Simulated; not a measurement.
# Ba on Al(100), ontop start, 2x2 cell: photoemission fingerprints, part 2 of 5

What would XPS and UPS show for Ba on Al(100), ontop start, 2x2 cell? Spin–orbit coupling is left out of the bands throughout.

DFT, PBE, plane-wave PAW, default files, scalar-relativistic.

So far, work function, upper face (eV): step 2 (the clean face) 4.27.

## Step 3: Relaxation

System of this step: BaAl20. The cell holds 21 atoms: 1 Ba and 20 Al. Its edges and angles: a = 5.713 Å, b = 5.713 Å, c = 26.130 Å, α = 90.0°, β = 90.0°, γ = 90.0°. It derives from Al. How the cell was made: adsorbate; added: Ba; site: ontop; coverage 0.25 monolayer; cell: 2x2; on one face. Regions: ad, 1 atom (1 Ba); L1, 4 atoms (4 Al); L2, 4 atoms (4 Al); L3, 4 atoms (4 Al); rest, 8 atoms (8 Al). Vacuum lies along c.

The cut or typed positions aren't at rest, and spectra shift with geometry, so the relaxation comes first. 12 atoms are held to stand for the bulk. A dipole correction cancels the field between unlike faces.

Contents of input.yaml:

```yaml
crystal:
  lattice:
    - [5.713422792, 0.0, 0.0]
    - [0.0, 5.713422792, 0.0]
    - [0.0, 0.0, 26.13]
  atoms:
    - { symbol: Ba, position: [0.003033305, 0.0, 0.712973594] }
    - { symbol: Al, position: [0.0, 0.0, 0.596249522] }
    - { symbol: Al, position: [0.5, 0.0, 0.596249522] }
    - { symbol: Al, position: [0.0, 0.5, 0.596249522] }
    - { symbol: Al, position: [0.5, 0.5, 0.596249522] }
    - { symbol: Al, position: [0.25, 0.25, 0.518943743] }
    - { symbol: Al, position: [0.75, 0.25, 0.518943743] }
    - { symbol: Al, position: [0.25, 0.75, 0.518943743] }
    - { symbol: Al, position: [0.75, 0.75, 0.518943743] }
    - { symbol: Al, position: [0.0, 0.0, 0.441637964] }
    - { symbol: Al, position: [0.5, 0.0, 0.441637964] }
    - { symbol: Al, position: [0.0, 0.5, 0.441637964] }
    - { symbol: Al, position: [0.5, 0.5, 0.441637964] }
    - { symbol: Al, position: [0.25, 0.25, 0.364332185] }
    - { symbol: Al, position: [0.75, 0.25, 0.364332185] }
    - { symbol: Al, position: [0.25, 0.75, 0.364332185] }
    - { symbol: Al, position: [0.75, 0.75, 0.364332185] }
    - { symbol: Al, position: [0.0, 0.0, 0.287026406] }
    - { symbol: Al, position: [0.5, 0.0, 0.287026406] }
    - { symbol: Al, position: [0.0, 0.5, 0.287026406] }
    - { symbol: Al, position: [0.5, 0.5, 0.287026406] }
kpoints:
  mp_grid: { grid: [6, 6, 1] }
scf:
  occupations: { method: fermi_dirac, width: 0.05 }
  n_extra_bands: 16
hamiltonian:
  xc: pbe
  pseudopotentials: { kind: paw }
output:
  forces: true
  write_potential: true
  volumetric_format: []
efield:
  axis: 3
  dipole_correction: true
relax:
  f_tol: 0.03
  max_steps: 45
  constraints: [{ sites: [9, 10, 11, 12, 13, 14, 15, 16, 17, 18, 19, 20] }]
```

Launch:

```
$ dft run input.yaml --threads 4 --pin off --max-ram 12288MiB --backend cpu --events-out ev --progress --plain --runs-dir out
```

Numbers of over 12 decimals in the logs are rounded to 6 here.

Log:

```text
[...]
Crystal: 21 atoms, lattice volume = 852.967 Å³
Basis set: ecut = 420 eV, 16795 PW (Γ), exchange–correlation on 80×80×360 points (8 copies of the dense FFT grid, shifted against one another)
Bands: 51, of which v1, the nominal top of the filled ones, is band 35 counted from 1 (34 counted from 0)
Symmetry: 2 space group operations
[...]
k-points: 16 of 36 (time reversal used)
[...]
SCF iter   1: F=—  HF=-16696.142879 eV  |F-HF|=—  |Δ(HF+E_count)|=         —  Δρ=2.14e-3  dr2=1.96e0  ethr=1.77e-3  p=0.432 e·Å  D=9.15e-2 V/Å  ΔV_dip=-2.39 eV  dr2_dipole=1.23e0  V_vac-E_F(+/−)=1.88/4.28 eV  ⟨swp⟩=15.9  Hψ=7306  notcnv=0  defer=8
[...]
SCF iter   6: F=-16696.063529 eV  HF=-16696.063536 eV  |F-HF|=6.52e-6  |Δ(HF+E_count)|=   1.41e-5  Δρ=1.53e-5  dr2=1.13e-5  ethr=3.21e-8  p=0.344 e·Å  D=7.29e-2 V/Å  ΔV_dip=-1.90 eV  dr2_dipole=2.31e-6  V_vac-E_F(+/−)=2.47/4.38 eV  ⟨swp⟩=14.1  Hψ=8370  notcnv=0
WARN: efield: at this solve's end the planar-averaged density reaches 6.15e-5 e/Å³ inside the ramp window [0.9117, 0.0883] (bound 1e-5 e/Å³); the window's nearer edge stands 5.19 Å from this solve's nearest atom along the axis. Its work functions, free energy, forces, stress, dipole, levels and responses can be off, and this figure does not tell by how much. A short vacuum, a low `basis.ecutwfc` or `basis.ecutrho_ratio` and negative occupations (`scf.occupations.method`) can put density there. See the manual's quickstart, § The vacuum guard
SCF 1 converged in 6 iterations: F = -16696.063529 eV  dr2 = 1.13e-5
[...]
relax step   1: F+E_penalty+E_count = -16696.06352949 eV  Δ(F+E_penalty+E_count) = +0.000e0 eV  max|allowed force component| = 7.397e-1 eV/Å  Δτ_max = 0.0000 Å  (6 SCF iters, dr2 threshold 2.25e-5 eV, accepted)
[...]
SCF iter   5: F=-16696.287270 eV  HF=-16696.287268 eV  |F-HF|=2.22e-6  |Δ(HF+E_count)|=   1.45e-5  Δρ=2.03e-5  dr2=9.46e-6  ethr=4.89e-8  p=0.365 e·Å  D=7.75e-2 V/Å  ΔV_dip=-2.02 eV  dr2_dipole=1.52e-6  V_vac-E_F(+/−)=2.36/4.39 eV  ⟨swp⟩=14.0  Hψ=8398  notcnv=0
[...]
SCF 2 converged in 5 iterations: F = -16696.287270 eV  dr2 = 9.46e-6
relax step   2: F+E_penalty+E_count = -16696.28727015 eV  Δ(F+E_penalty+E_count) = -2.237e-1 eV  max|allowed force component| = 1.623e-1 eV/Å  Δτ_max = 0.1995 Å  (5 SCF iters, dr2 threshold 3.42e-5 eV, accepted)
SCF iter   1: F=—  HF=-16696.326796 eV  |F-HF|=—  |Δ(HF+E_count)|=         —  Δρ=1.28e-3  dr2=1.31e-1  ethr=9.35e-4  p=0.365 e·Å  D=7.75e-2 V/Å  ΔV_dip=-2.02 eV  dr2_dipole=1.31e-3  V_vac-E_F(+/−)=2.34/4.37 eV  ⟨swp⟩=3.8  Hψ=2274  notcnv=0  defer=39
[...]
SCF iter   6: F=-16696.314543 eV  HF=-16696.314545 eV  |F-HF|=1.42e-6  |Δ(HF+E_count)|=   1.41e-6  Δρ=5.23e-6  dr2=1.42e-6  ethr=2.35e-9  p=0.374 e·Å  D=7.94e-2 V/Å  ΔV_dip=-2.07 eV  dr2_dipole=6.82e-7  V_vac-E_F(+/−)=2.30/4.38 eV  ⟨swp⟩=12.8  Hψ=7334  notcnv=0
[...]
SCF 3 converged in 6 iterations: F = -16696.314543 eV  dr2 = 1.42e-6
[...]
relax step   3: F+E_penalty+E_count = -16696.31454336 eV  Δ(F+E_penalty+E_count) = -2.727e-2 eV  max|allowed force component| = 5.603e-2 eV/Å  Δτ_max = 0.1138 Å  (6 SCF iters, dr2 threshold 1.65e-6 eV, accepted)
[... from here on, the SCF cycles and remarks between the steps are left out ...]
relax step   4: F+E_penalty+E_count = -16696.31667077 eV  Δ(F+E_penalty+E_count) = -2.127e-3 eV  max|allowed force component| = 6.133e-3 eV/Å  Δτ_max = 0.0154 Å  (6 SCF iters, accepted)
relax step   5: F+E_penalty+E_count = -16696.31672725 eV  Δ(F+E_penalty+E_count) = -5.649e-5 eV  max|allowed force component| = 5.170e-3 eV/Å  Δτ_max = 0.0049 Å  (4 SCF iters, accepted)
relax step   6: F+E_penalty+E_count = -16696.31683793 eV  Δ(F+E_penalty+E_count) = -1.107e-4 eV  max|allowed force component| = 8.289e-3 eV/Å  Δτ_max = 0.0173 Å  (5 SCF iters, accepted)
relax step   7: F+E_penalty+E_count = -16696.31704591 eV  Δ(F+E_penalty+E_count) = -2.080e-4 eV  max|allowed force component| = 1.216e-2 eV/Å  Δτ_max = 0.0214 Å  (5 SCF iters, accepted)
relax step   8: F+E_penalty+E_count = -16696.31836303 eV  Δ(F+E_penalty+E_count) = -1.317e-3 eV  max|allowed force component| = 2.452e-2 eV/Å  Δτ_max = 0.0680 Å  (7 SCF iters, accepted)
relax step   9: F+E_penalty+E_count = -16696.32342108 eV  Δ(F+E_penalty+E_count) = -5.058e-3 eV  max|allowed force component| = 4.357e-2 eV/Å  Δτ_max = 0.1343 Å  (7 SCF iters, accepted)
relax step  10: F+E_penalty+E_count = -16696.33466294 eV  Δ(F+E_penalty+E_count) = -1.124e-2 eV  max|allowed force component| = 6.876e-2 eV/Å  Δτ_max = 0.2000 Å  (6 SCF iters, dr2 threshold 1.90e-6 eV, accepted)
relax step  11: F+E_penalty+E_count = -16696.34503950 eV  Δ(F+E_penalty+E_count) = -1.038e-2 eV  max|allowed force component| = 9.308e-2 eV/Å  Δτ_max = 0.1563 Å  (5 SCF iters, dr2 threshold 4.73e-6 eV, accepted)
relax step  12: F+E_penalty+E_count = -16696.35601469 eV  Δ(F+E_penalty+E_count) = -1.098e-2 eV  max|allowed force component| = 9.095e-2 eV/Å  Δτ_max = 0.1420 Å  (5 SCF iters, dr2 threshold 8.66e-6 eV, accepted)
relax step  13: F+E_penalty+E_count = -16696.37170915 eV  Δ(F+E_penalty+E_count) = -1.569e-2 eV  max|allowed force component| = 4.439e-2 eV/Å  Δτ_max = 0.1935 Å  (5 SCF iters, dr2 threshold 7.90e-6 eV, accepted)
relax step  14: F+E_penalty+E_count = -16696.38196242 eV  Δ(F+E_penalty+E_count) = -1.025e-2 eV  max|allowed force component| = 5.416e-2 eV/Å  Δτ_max = 0.1970 Å  (8 SCF iters, accepted)
relax step  15: F+E_penalty+E_count = -16696.38680081 eV  Δ(F+E_penalty+E_count) = -4.838e-3 eV  max|allowed force component| = 3.356e-2 eV/Å  Δτ_max = 0.1988 Å  (8 SCF iters, accepted)
relax step  16: F+E_penalty+E_count = -16696.38701049 eV  Δ(F+E_penalty+E_count) = -2.097e-4 eV  max|allowed force component| = 4.929e-2 eV/Å  Δτ_max = 0.1061 Å  (8 SCF iters, accepted)
relax step  17: F+E_penalty+E_count = -16696.38762248 eV  Δ(F+E_penalty+E_count) = -6.120e-4 eV  max|allowed force component| = 1.807e-2 eV/Å  Δτ_max = 0.0263 Å  (4 SCF iters, dr2 threshold 9.33e-7 eV, accepted)
[...]
SCF iter   3: F=-16696.387623 eV  HF=-16696.387623 eV  |F-HF|=1.34e-8  |Δ(HF+E_count)|=   7.48e-8  Δρ=1.44e-6  dr2=7.37e-8  ethr=1.43e-10  p=0.372 e·Å  D=7.90e-2 V/Å  ΔV_dip=-2.06 eV  dr2_dipole=1.19e-10  V_vac-E_F(+/−)=2.32/4.38 eV  ⟨swp⟩=10.1  Hψ=6382  notcnv=0
[...]
SCF 18 converged in 3 iterations: F = -16696.387623 eV  dr2 = 7.37e-8
relax step  18: F+E_penalty+E_count = -16696.38762292 eV  Δ(F+E_penalty+E_count) = -4.406e-7 eV  max|allowed force component| = 1.806e-2 eV/Å  Δτ_max = 0.0000 Å  (3 SCF iters, accepted)
NSCF: frozen V_eff on 16 k-points
[...]
WARN: The output density's exchange-correlation potential varies sharply where the density is thin. Do not read a vacuum level from v_tot or v_xc, or from such a field of the output density. On a cell that repeats whose density bears no net charge and no dipole along the vacuum's axis use v_es (v_loc + v_h of the components); under efield.dipole_correction with no amplitude use v_es + v_field, which holds any externa [...]
SCF converged after 3 iterations
Free energy (F): -16696.387623 eV
[...]
Internal energy: -16696.298951 eV  (E = F + TS)
E sigma→0 (E₀):  -16696.343287 eV
Entropy (-TS):   -0.088672 eV (-4.222 meV/atom)
Fermi energy:    1.735521 eV
Dipole field:    D = 0.078988 V/Å  (p = 0.372335 e·Å, saw-weighted, corrected)
Work function:   Φ+ = 2.3181 eV   Φ− = 4.3831 eV
[...]
Vacuum region:   at the solve's end the planar-averaged density reaches 4.60e-5 e/Å³ inside the ramp window [0.9117, 0.0883] (bound 1e-5 e/Å³)
[...]
--- Forces (eV/Å), atoms counted from 1 ---
  atom   1  Ba     0.00244149     0.00000000    -0.00726923
  atom   2  Al     0.01164105     0.00000000    -0.00780672
  atom   3  Al    -0.01806438     0.00000000     0.01157173
  atom   4  Al     0.00252716     0.00000000    -0.00272151
  atom   5  Al    -0.00070378     0.00000000     0.00734109
  atom   6  Al    -0.00811800    -0.00744418     0.00340586
  atom   7  Al     0.01144750     0.00111014    -0.00984888
  atom   8  Al    -0.00811800     0.00744418     0.00340586
  atom   9  Al     0.01144750    -0.00111014    -0.00984888
  atom  10  Al    -0.01304796     0.00000000     0.07737375
  atom  11  Al     0.01109881     0.00000000     0.07436065
  atom  12  Al     0.04558804     0.00000000    -0.05102688
  atom  13  Al    -0.04797495     0.00000000    -0.05455969
  atom  14  Al     0.00019027     0.01411217     0.14037493
  atom  15  Al    -0.00016744    -0.01125236     0.15090960
  atom  16  Al     0.00019027    -0.01411217     0.14037493
  atom  17  Al    -0.00016744     0.01125236     0.15090960
  atom  18  Al    -0.03143909     0.00000000    -0.15708500
  atom  19  Al     0.03144990     0.00000000    -0.15728108
  atom  20  Al    -0.00001734     0.00000000    -0.15125349
  atom  21  Al    -0.00007307     0.00000000    -0.15147478
  max |Σ_I F_I| component: 1.48e-4 eV/Å
--- Band table (eV; the first three rows and the last of 16) ---
  k-point 0: bands = [... 31 lower, 0.6362, 1.2157, 1.2614, 1.4198, 1.4524, 1.5026, 1.5466, 1.7149, ... 12 higher]
  k-point 1: bands = [... 31 lower, 0.7150, 1.1263, 1.4529, 1.5471, 1.6325, 1.6622, 2.1578, 2.2357, ... 12 higher]
  k-point 2: bands = [... 31 lower, 1.1700, 1.2680, 1.2808, 1.6370, 1.8111, 1.9020, 2.5049, 2.7101, ... 12 higher]
  k-point 15: bands = [... 31 lower, 1.6519, 2.1609, 2.1613, 2.1666, 2.1760, 2.7239, 2.7247, 2.7442, ... 12 higher]
--- Relaxed structure (18 steps of the walk, 18 accepted, 0 SCFs on fresh bases) ---
  F+E_penalty+E_count = -16696.38762292 eV   max|allowed force component| = 1.806e-2 eV/Å
  atoms:
    - { symbol: Ba, position: [0.250904, 0.0, 0.702419] }
    - { symbol: Al, position: [-0.00623943, 0.0, 0.593300] }
    - { symbol: Al, position: [0.505915, 0.0, 0.593059] }
    - { symbol: Al, position: [0.0011466, 0.5, 0.606008] }
    - { symbol: Al, position: [0.498099, 0.5, 0.605754] }
    - { symbol: Al, position: [0.249880, 0.256101, 0.519771] }
    - { symbol: Al, position: [0.749652, 0.255523, 0.519348] }
    - { symbol: Al, position: [0.249880, 0.743899, 0.519771] }
    - { symbol: Al, position: [0.749652, 0.744477, 0.519348] }
    - { symbol: Al, position: [0.0, 0.0, 0.441637964] }
    - { symbol: Al, position: [0.5, 0.0, 0.441637964] }
    - { symbol: Al, position: [0.0, 0.5, 0.441637964] }
    - { symbol: Al, position: [0.5, 0.5, 0.441637964] }
    - { symbol: Al, position: [0.25, 0.25, 0.364332185] }
    - { symbol: Al, position: [0.750000, 0.25, 0.364332185] }
    - { symbol: Al, position: [0.25, 0.750000, 0.364332185] }
    - { symbol: Al, position: [0.750000, 0.750000, 0.364332185] }
    - { symbol: Al, position: [0.0, 0.0, 0.287026406] }
    - { symbol: Al, position: [0.5, 0.0, 0.287026406] }
    - { symbol: Al, position: [0.0, 0.5, 0.287026406] }
    - { symbol: Al, position: [0.5, 0.5, 0.287026406] }
```

The job ended after 3.5 min (4 threads of Intel Xeon 6975P-C (Granite Rapids), shared host; peak memory 1.6 GiB; 13 min of CPU time).

Step by step:

```csv
step,energy less that of the first step (eV),largest force component (eV/Å)
1,0.0000,0.7397
2,-0.2237,0.1623
3,-0.2510,0.0560
4,-0.2531,0.0061
5,-0.2532,0.0052
6,-0.2533,0.0083
7,-0.2535,0.0122
8,-0.2548,0.0245
9,-0.2599,0.0436
10,-0.2711,0.0688
11,-0.2815,0.0931
12,-0.2925,0.0910
13,-0.3082,0.0444
14,-0.3184,0.0542
15,-0.3233,0.0336
16,-0.3235,0.0493
17,-0.3241,0.0181
18,-0.3241,0.0181
```

The run keeps the 2 symmetry operations that it works with, so distortions that break them were not tested.

The atoms that moved most (Å):

```csv
atom,dx,dy,dz,length
Ba1,1.416,0.000,-0.276,1.443
Al4,0.007,0.000,0.255,0.255
Al5,-0.011,0.000,0.248,0.249
Al3,0.034,0.000,-0.083,0.090
Al2,-0.036,0.000,-0.077,0.085
Al6,-0.001,0.035,0.022,0.041
Al8,-0.001,-0.035,0.022,0.041
Al7,-0.002,0.032,0.011,0.033
```

Numbers from this step:

| Item | Value |
| --- | --- |
| free energy | -16696.3876 eV |
| energy at zero smearing | -16696.3433 eV |
| smearing term TS | 0.08867 eV |
| Fermi energy | 1.736 eV |
| symmetry operations | 2 |
| work function, upper face | 2.316 eV |
| work function, lower face | 4.383 eV |

The relaxation ends 15 meV an atom lower, with a largest force component of 0.018 eV/Å on the free atoms. Between step 2 and this run (21 atoms) the value for the work function, upper face moves from 4.27 eV to 2.32 eV (-46 %).

(Continued in part 3 of 5.)

[Logs are printed without paths, hosts, clocks, repeated set-up lines and the standing remarks that a program may print on its own settings, such as how far it seeks lower states.]

[Hosts, paths, dates, database ids (printed as entryN), source tags and the programs' standing remarks are cut or masked in the printed files.]

[Maps of the electrostatic potential energy from the program leave out the sawtooth potential of an applied field or a dipole correction, so their vacuum need not be flat; work functions include it.]
